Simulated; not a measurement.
## SrSe4S (built on the sites of a database entry of SrSO4): a soft mode frozen in

Aim: this structure of SrSe4S (built on the sites of a database entry of SrSO4) is to be tested for unstable modes, and one is followed downhill.

Main program and level: unnamed code; DFT PBE, scalar-relativistic, plane waves, norm-conserving pseudopotentials.

The structure was built from a prototype and need not be the compound's stable phase.

## 1. The structure

The structure is cubic, space group F-43m (No. 216). The conventional cell has a = 9.519 Å, b = 9.519 Å, c = 9.519 Å, α = 90.00°, β = 90.00°, γ = 90.00°. Nearest to Sr lie 12 Se at 3.92 Å. Nearest to S lie 4 Se at 2.26 Å. Nearest to Se lie 1 S at 2.26 Å and 3 Sr at 3.92 Å. Farther neighbours and most contacts between anions are not listed.

## 2. Zone-centre response

The cell comes from relaxations at this level that are not shown. The zone centre is the only wavevector solved here; it holds the modes that light can see, as far as symmetry allows. No field response is asked, since the mesh shows no gap.

input.yaml reads:

```yaml
crystal:
  lattice:
    - [0.0, 4.7595965469, 4.7595965469]
    - [4.7595965469, 0.0, 4.7595965469]
    - [4.7595965469, 4.7595965469, 0.0]
  atoms:
    - { symbol: Sr, position: [0.5, 0.5, 0.5] }
    - { symbol: S, position: [0.0, 0.0, 0.0] }
    - { symbol: Se, position: [0.8628027836, 0.8628027836, 0.8628027836] }
    - { symbol: Se, position: [0.4115916491, 0.8628027836, 0.8628027836] }
    - { symbol: Se, position: [0.8628027836, 0.4115916491, 0.8628027836] }
    - { symbol: Se, position: [0.8628027836, 0.8628027836, 0.4115916491] }
kpoints:
  mp_grid: { grid: [8, 8, 8] }
hamiltonian:
  xc: pbe
  pseudopotentials: { kind: nc }
scf:
  occupations: { method: methfessel_paxton, width: 0.2 }
output:
  eigenvalues: true
phonons:
  method: dfpt
```

Launch:

```sh
$ dft run input.yaml --threads 8 --pin off --max-ram 14336MiB --backend cpu --events-out ev --progress --plain --runs-dir out
```

Numbers of over 12 decimals in the logs are rounded to 6 here.

What it wrote:

```text
Engine: dft, x86_64-unknown-linux-gnu
Pseudopotentials: kind: nc
Pseudopotential: Sr, nc, valence charge 10, recommended cutoff 925.187132 eV (normal), Sr.nc.paw (PseudoDojo's, or run here from an input of PseudoDojo's: the run reads no file of this project's for it)
Pseudopotential: S, nc, valence charge 6, recommended cutoff 770 eV (normal), S.nc.paw (PseudoDojo's, or run here from an input of PseudoDojo's: the run reads no file of this project's for it)
Pseudopotential: Se, nc, valence charge 16, recommended cutoff 1170.089609 eV (normal), Se.nc.paw
Functional definition: PBE
  parameter kappa = 0.804
  parameter beta = 0.066725
  exchange = pbe_x(kappa = kappa, mu = beta*pi^2/3)
  correlation = pbe_c(beta = beta)
Crystal: 6 atoms, lattice volume = 215.646 Å³
Basis set: ecut = 1170.089609 eV, 19603 PW (Γ), exchange–correlation on 160×160×160 points (8 copies of the dense FFT grid, shifted against one another)
Bands: 48, of which v1, the nominal top of the filled ones, is band 40 counted from 1 (39 counted from 0)
Symmetry: 24 space group operations
k-points: 150 of 512 (irreducible under 2 space group operations, time reversal used)
Non-local potential: Sr, projectors of the file, l = 0: 2, l = 1: 2, l = 2: 2
Non-local potential: S, projectors of the file, l = 0: 2, l = 1: 2, l = 2: 2
Non-local potential: Se, projectors of the file, l = 0: 2, l = 1: 2, l = 2: 2
Initial density: superposition of atomic densities (chi_scale 0.1, normalization cell, long waves kept (reshape's long-wave potential 0.01 eV rms))
Initial wavefunctions: pseudopotential atomic-orbital guess
Functional: x = pbe(κ = 0.804, μ = 0.219515), c = pbe(β = 0.066725)
SCF iter   1: F=—  HF=-14429.516452 eV  |F-HF|=—  |Δ(HF+E_count)|=         —  Δρ=3.62e-2  dr2=6.91e0  ethr=3.10e-3  ⟨swp⟩=7.4  Hψ=31462  notcnv=0
preconditioner: auto → LDOS  [metal: Δε(μ)=0.047 eV  Ē_g=7.262 eV  σ=0.200 eV  W_gap=0.20  n_scr=58 (ndim 8)  ℏωp=14.3 eV  f_vac=0.174  D(μ)=3.93/eV (n_scr^D=14)  β→1.0]
SCF iter   2: F=—  HF=-14427.689681 eV  |F-HF|=—  |Δ(HF+E_count)|=    1.83e0  S|Δr|=    0.00e0  Δρ=1.23e-2  dr2=6.70e-1  ethr=3.10e-3  ⟨swp⟩=5.1  Hψ=14318  notcnv=0  defer=273
SCF iter   3: F=—  HF=-14427.562813 eV  |F-HF|=—  |Δ(HF+E_count)|=   1.27e-1  S|Δr|=    0.00e0  Δρ=3.14e-3  dr2=3.83e-2  ethr=8.37e-4  ⟨swp⟩=3.3  Hψ=10349  notcnv=0  defer=345
SCF iter   4: F=—  HF=-14427.554507 eV  |F-HF|=—  |Δ(HF+E_count)|=   8.31e-3  S|Δr|=    0.00e0  Δρ=8.87e-4  dr2=1.46e-3  ethr=4.78e-5  ⟨swp⟩=2.1  Hψ=9885  notcnv=0  defer=343
SCF iter   5: F=—  HF=-14427.554432 eV  |F-HF|=—  |Δ(HF+E_count)|=   7.45e-5  S|Δr|=    0.00e0  Δρ=1.38e-4  dr2=6.78e-5  ethr=1.82e-6  ⟨swp⟩=2.1  Hψ=10265  notcnv=0  defer=343
SCF iter   6: F=—  HF=-14427.554477 eV  |F-HF|=—  |Δ(HF+E_count)|=   4.53e-5  S|Δr|=    0.00e0  Δρ=3.18e-5  dr2=1.35e-6  ethr=8.48e-8  ⟨swp⟩=3.1  Hψ=14014  notcnv=0  defer=343
SCF iter   7: F=—  HF=-14427.555051 eV  |F-HF|=—  |Δ(HF+E_count)|=   5.74e-4  S|Δr|=    0.00e0  Δρ=6.82e-6  dr2=1.42e-7  ethr=1.69e-9  ⟨swp⟩=2.5  Hψ=11758  notcnv=0  defer=343
SCF iter   8: F=—  HF=-14427.555051 eV  |F-HF|=—  |Δ(HF+E_count)|=   3.71e-8  S|Δr|=    0.00e0  Δρ=1.28e-6  dr2=3.01e-9  ethr=1.78e-10  ⟨swp⟩=2.0  Hψ=9907  notcnv=0  defer=343
SCF iter   9: F=—  HF=-14427.555051 eV  |F-HF|=—  |Δ(HF+E_count)|=  2.75e-10  S|Δr|=    0.00e0  Δρ=2.75e-7  dr2=1.24e-10  ethr=3.76e-12  ⟨swp⟩=3.0  Hψ=14751  notcnv=0  defer=343
SCF iter  10: F=-14427.555051 eV  HF=-14427.555051 eV  |F-HF|=1.46e-11  |Δ(HF+E_count)|=  9.09e-12  S|Δr|=    0.00e0  Δρ=3.98e-8  dr2=2.97e-12  ethr=1.00e-12  ⟨swp⟩=20.6  Hψ=53940  notcnv=0
SCF 1 converged in 10 iterations: F = -14427.555051 eV  dr2 = 2.97e-12
DFPT response loops at Γ: preconditioner auto → none (partly filled bands, converged f_vac=0.224); β = 0.50; Broyden in place of MSR1
the run's response loops start from zero, take more passes and end by a threshold: the memory limit or budget leaves too little room for the subspace of the ground state's own states beside the solves, or none could be made (phonons.method)
SCF converged after 10 iterations
Stability not checked: this state was not tested for a lower state beside it, because cold or Methfessel-Paxton smearing, or corrected tetrahedra, fill the levels in a way that the test cannot read (fill_not_monotonic; see scf.lower_state_search)
Free energy (F): -14427.555051 eV
Harris-Foulkes:  -14427.555051 eV  (|F-HF|=1.46e-11)
Internal energy: -14427.548991 eV  (E = F + TS)
E sigma→0 (E₀):  -14427.553536 eV
Entropy (-TS):   -0.006060 eV (-1.010 meV/atom)
Fermi energy:    5.063845 eV
--- Per-component energies (eV) ---
  E_band       = -1884.963948
  E_kinetic    = 8884.768287
  E_local      = -15084.082403  (includes V_loc(G=0)·N_el)
  E_nonlocal   = -4837.884778
  E_hartree    = 5624.661626
  E_xc         = -2945.598043
  E_vxc        = -2097.088164  (∫ρ·V_xc dr)
  E_ewald      = -6069.413681
  E_smearing   = -0.006060  (= −TS)
  E_closure    = -0.000000  (closes the sum)
  Σ components = -14427.555051   (vs F -14427.555051, Δ=0.00e0)
--- Band table (eV; the first three rows and the last of 150) ---
  k-point 0: bands = [... 36 lower, 3.5996, 3.5996, 5.2742, 5.2742, 5.2742, 6.2346, 6.9500, 6.9500, ... 4 higher]
  k-point 1: bands = [... 36 lower, 3.5382, 3.7847, 5.0679, 5.0679, 5.2767, 6.4194, 7.0770, 7.1360, ... 4 higher]
  k-point 2: bands = [... 36 lower, 3.3423, 4.1278, 4.7211, 4.7211, 5.2829, 6.6331, 7.4429, 7.4429, ... 4 higher]
  k-point 149: bands = [... 36 lower, 2.7756, 4.4293, 4.4293, 4.6029, 5.2916, 6.8496, 7.5731, 7.6957, ... 4 higher]
--- Phonons (Γ-DFPT): 3 representative perturbations + reference, on 150 of 512 k-points (Σ response iterations 26) ---
  k mesh reduced under 2 symmetry operations, with k and −k counted as one. Each operation leaves every solved perturbation unchanged. A smaller set is not used because it would not reduce the number of displacements times k-points to solve
  ASR residual: 5.004e-4 → 0.000e0 eV/Å²; symmetrization residual: 1.245e-4 eV/Å²
  ASR residual per site (eV/Å²): 1.09e-5 5.00e-4 1.56e-4 1.56e-4 1.56e-4 1.56e-4
  Γ frequencies (cm⁻¹): -128.68 -128.68 -128.68 -71.87 -71.87 -71.87 0.00 0.00 0.00 40.78 40.78 40.78 46.49 46.49 176.71 299.86 299.86 299.86
  non-analytic LO–TO correction: not included (Born effective charges unavailable; polar crystals: no LO–TO splitting at Γ)
```

It took 4.1 min on 8 threads of AMD EPYC 9R45 (Zen 5), shared host; peak memory 14 GiB; 32 min of CPU time.

This step gave:

```
volume per atom                                         : 35.94 Å³
gap on the k-mesh                                       : 0 eV
sum-rule residual before enforcement                    : 5.00e-4 eV/Å²
point group                                             : -43m
highest optical mode at the zone centre (no LO-TO term) : 299.9 cm⁻¹
lowest optical zone-centre mode                         : -128.7 cm⁻¹
```

Patterns of degenerate modes are one choice out of their space. The modes at Γ (shares of kinetic energy by element, %) (negative means imaginary):

| mode | frequency (cm⁻¹) | symmetry | Sr % | S % | Se % |
| --- | --- | --- | --- | --- | --- |
| 1 | -128.7 | T1 | 0 | 0 | 100 |
| 2 | -128.7 | T1 | 0 | 0 | 100 |
| 3 | -128.7 | T1 | 0 | 0 | 100 |
| 4 | -71.9 | T2 | 63 | 0 | 37 |
| 5 | -71.9 | T2 | 63 | 0 | 37 |
| 6 | -71.9 | T2 | 63 | 0 | 37 |
| 7 | 0.0 | acoustic | 20 | 7 | 73 |
| 8 | 0.0 | acoustic | 20 | 7 | 73 |
| 9 | 0.0 | acoustic | 20 | 7 | 73 |
| 10 | 40.8 | T2 | 17 | 5 | 78 |
| 11 | 40.8 | T2 | 17 | 5 | 78 |
| 12 | 40.8 | T2 | 17 | 5 | 78 |
| 13 | 46.5 | E | 0 | 0 | 100 |
| 14 | 46.5 | E | 0 | 0 | 100 |
| 15 | 176.7 | A1 | 0 | 0 | 100 |
| 16 | 299.9 | T2 | 0 | 88 | 12 |
| 17 | 299.9 | T2 | 0 | 88 | 12 |
| 18 | 299.9 | T2 | 0 | 88 | 12 |

Displacements in mode 2 (-128.7 cm⁻¹), the largest set to 1:
```
Sr1  0.00  0.00  0.00
S2   0.00  0.00  0.00
Se3  0.44 -0.50  0.06
Se4 -0.44  0.56 -1.00
Se5 -0.50  0.50  1.00
Se6  0.50 -0.56 -0.06
```

Displacements in mode 18 (299.9 cm⁻¹), the largest set to 1:
```
Sr1  0.00  0.00  0.00
S2   0.00  1.00 -0.44
Se3 -0.02 -0.08  0.00
Se4  0.02 -0.08  0.00
Se5  0.06 -0.12  0.09
Se6 -0.06 -0.12  0.09
```

Before it was imposed, the acoustic sum rule was missed by 5.0e-4 eV/Å². Small misses are needed for a sound result but don't prove that mesh and cutoff are converged. The lowest optical mode is imaginary, 128.7i cm⁻¹, so the energy falls along it.

## 3. The mode frozen in, largest atomic shift 0 Å

The mode followed lies at Γ with frequency 71.9i cm⁻¹ and is 3-fold degenerate, one of the unstable modes though not the softest. At small amplitude the distorted cell has space group no. 160 by a symmetry search on the positions. The undistorted cell that holds it gives the zero of energy on the same k mesh.

Changes to input.yaml since step 2:

```diff
@@ -20,4 +20,4 @@
 output:
+  forces: true
+  stress: true
   eigenvalues: true
-phonons:
-  method: dfpt
```

What it wrote:

```text
[...]
Crystal: 6 atoms, lattice volume = 215.646 Å³
Basis set: ecut = 1170.089609 eV, 19603 PW (Γ), exchange–correlation on 160×160×160 points (8 copies of the dense FFT grid, shifted against one another)
Bands: 48, of which v1, the nominal top of the filled ones, is band 40 counted from 1 (39 counted from 0)
Symmetry: 24 space group operations
[...]
k-point 0: bands = [... 36 lower, 3.5995, 3.5995, 5.2742, 5.2742, 5.2742, 6.2346, 6.9500, 6.9500, ... 4 higher]
  k-point 1: bands = [... 36 lower, 3.5382, 3.7847, 5.0679, 5.0679, 5.2767, 6.4194, 7.0769, 7.1360, ... 4 higher]
  k-point 2: bands = [... 36 lower, 3.3423, 4.1278, 4.7211, 4.7211, 5.2828, 6.6331, 7.4428, 7.4428, ... 4 higher]
  k-point 28: bands = [... 36 lower, 3.3246, 4.0199, 4.0880, 4.1501, 6.3990, 6.7671, 7.4296, 7.9962, ... 4 higher]
[key lines of the parts left out:]
SCF converged after 8 iterations
Free energy (F): -14427.555051 eV
Fermi energy:    5.063825 eV
P = ⅓ Tr σ = 0.0013 GPa (0.013 kbar)
```

Elapsed: 4.5 s, on 8 threads; peak memory 2.3 GiB.

This step gave:

- pressure: 0.001276 GPa
- energy from the undistorted cell: 0 meV/atom

The run ends at a pressure of 0.00 GPa, with forces up to 4.9e-4 eV/Å.

## 4. The mode frozen in, largest atomic shift 0.6 Å

The atoms are moved along the unstable eigenvector, the largest shift by 0.6 Å, with the cell fixed.

input.yaml, the sections that differ from step 3:

```yaml
crystal:
  lattice:
    - [0.0, 4.7595965469, 4.7595965469]
    - [4.7595965469, 0.0, 4.7595965469]
    - [4.7595965469, 4.7595965469, 0.0]
  atoms:
    - { symbol: Sr, position: [0.6091721193, 0.4636092936, 0.4636092936] }
    - { symbol: S, position: [-0.0094519351, 0.003150645, 0.003150645] }
    - { symbol: Se, position: [0.8179597673, 0.8880972061, 0.8880972061] }
    - { symbol: Se, position: [0.4288291348, 0.8570569551, 0.8570569551] }
    - { symbol: Se, position: [0.8179597673, 0.4058458205, 0.8880972061] }
    - { symbol: Se, position: [0.8179597673, 0.8880972061, 0.4058458205] }
# kpoints, hamiltonian, scf, output: as in step 3
```

What it wrote:

```text
[...]
Crystal: 6 atoms, lattice volume = 215.646 Å³
Basis set: ecut = 1170.089609 eV, 19603 PW (Γ), exchange–correlation on 160×160×160 points (8 copies of the dense FFT grid, shifted against one another)
Bands: 48, of which v1, the nominal top of the filled ones, is band 40 counted from 1 (39 counted from 0)
Symmetry: 6 space group operations
[...]
k-point 0: bands = [... 36 lower, 3.5711, 3.7620, 4.9578, 5.2423, 5.2423, 6.3280, 6.8770, 6.8770, ... 4 higher]
  k-point 1: bands = [... 36 lower, 3.5289, 3.9193, 4.7589, 5.0999, 5.2439, 6.4290, 6.9916, 7.0490, ... 4 higher]
  k-point 2: bands = [... 36 lower, 3.3932, 3.9394, 4.3753, 4.9039, 5.2627, 6.6095, 7.1800, 7.3985, ... 4 higher]
  k-point 64: bands = [... 36 lower, 2.6488, 4.7010, 4.7010, 4.9720, 5.3386, 6.9079, 7.5660, 7.9530, ... 4 higher]
[key lines of the parts left out:]
SCF converged after 9 iterations
Free energy (F): -14427.826975 eV
Fermi energy:    5.048972 eV
P = ⅓ Tr σ = 1.1091 GPa (11.091 kbar)
```

Run time: 9.6 s. Hardware: 8 threads; peak memory 3 GiB.

This step gave:

```yaml
pressure: 1.109 GPa
energy_from_the_undistorted_cell: -45.78 meV/atom
```

The energy, extrapolated to zero smearing, is -45.78 meV/atom against the undistorted cell.

The run ends at a pressure of 1.11 GPa, with forces up to 0.46 eV/Å.

## 5. Energy along the mode, all amplitudes (two of the runs are shown above)

An imaginary frequency means negative curvature, so the energy should fall and then rise again as anharmonic terms take over.

Numbers from this step:

* depth at the lowest point sampled: 45.78 meV/atom
* largest atomic shift at that point: 0.6 Å

The energy from the parent by largest shift of an atom, one sign:

| largest shift of an atom, one sign (Å) | energy from the parent (meV/atom) |
| --- | --- |
| 0.000 | 0 |
| 0.040 | -0.355 |
| 0.080 | -1.38 |
| 0.140 | -4.05 |
| 0.220 | -9.34 |
| 0.320 | -18.0 |
| 0.450 | -31.2 |
| 0.600 | -45.8 |

Displacement at unit largest shift by atom:

| atom | x (Å) | y (Å) | z (Å) | size |
| --- | --- | --- | --- | --- |
| Sr1 | -0.577 | 0.577 | 0.577 | 0.999 |
| S2 | 0.050 | -0.050 | -0.050 | 0.087 |
| Se3 | 0.401 | -0.155 | -0.155 | 0.457 |
| Se4 | -0.091 | 0.091 | 0.091 | 0.158 |
| Se5 | 0.155 | -0.155 | -0.401 | 0.457 |
| Se6 | 0.155 | -0.401 | -0.155 | 0.457 |

The lowest of the steps tried is the last one, at 0.6 Å, 45.8 meV/atom below the parent; the bottom of the well need not coincide with a step.

[end of part 1 of 3]

[Logs are printed without paths, hosts, clocks, repeated set-up lines and the standing remarks that a program may print on its own settings, such as how far it seeks lower states.]

[Hosts, paths, dates, database ids (printed as entryN), source tags and the programs' standing remarks are cut or masked in the printed files.]
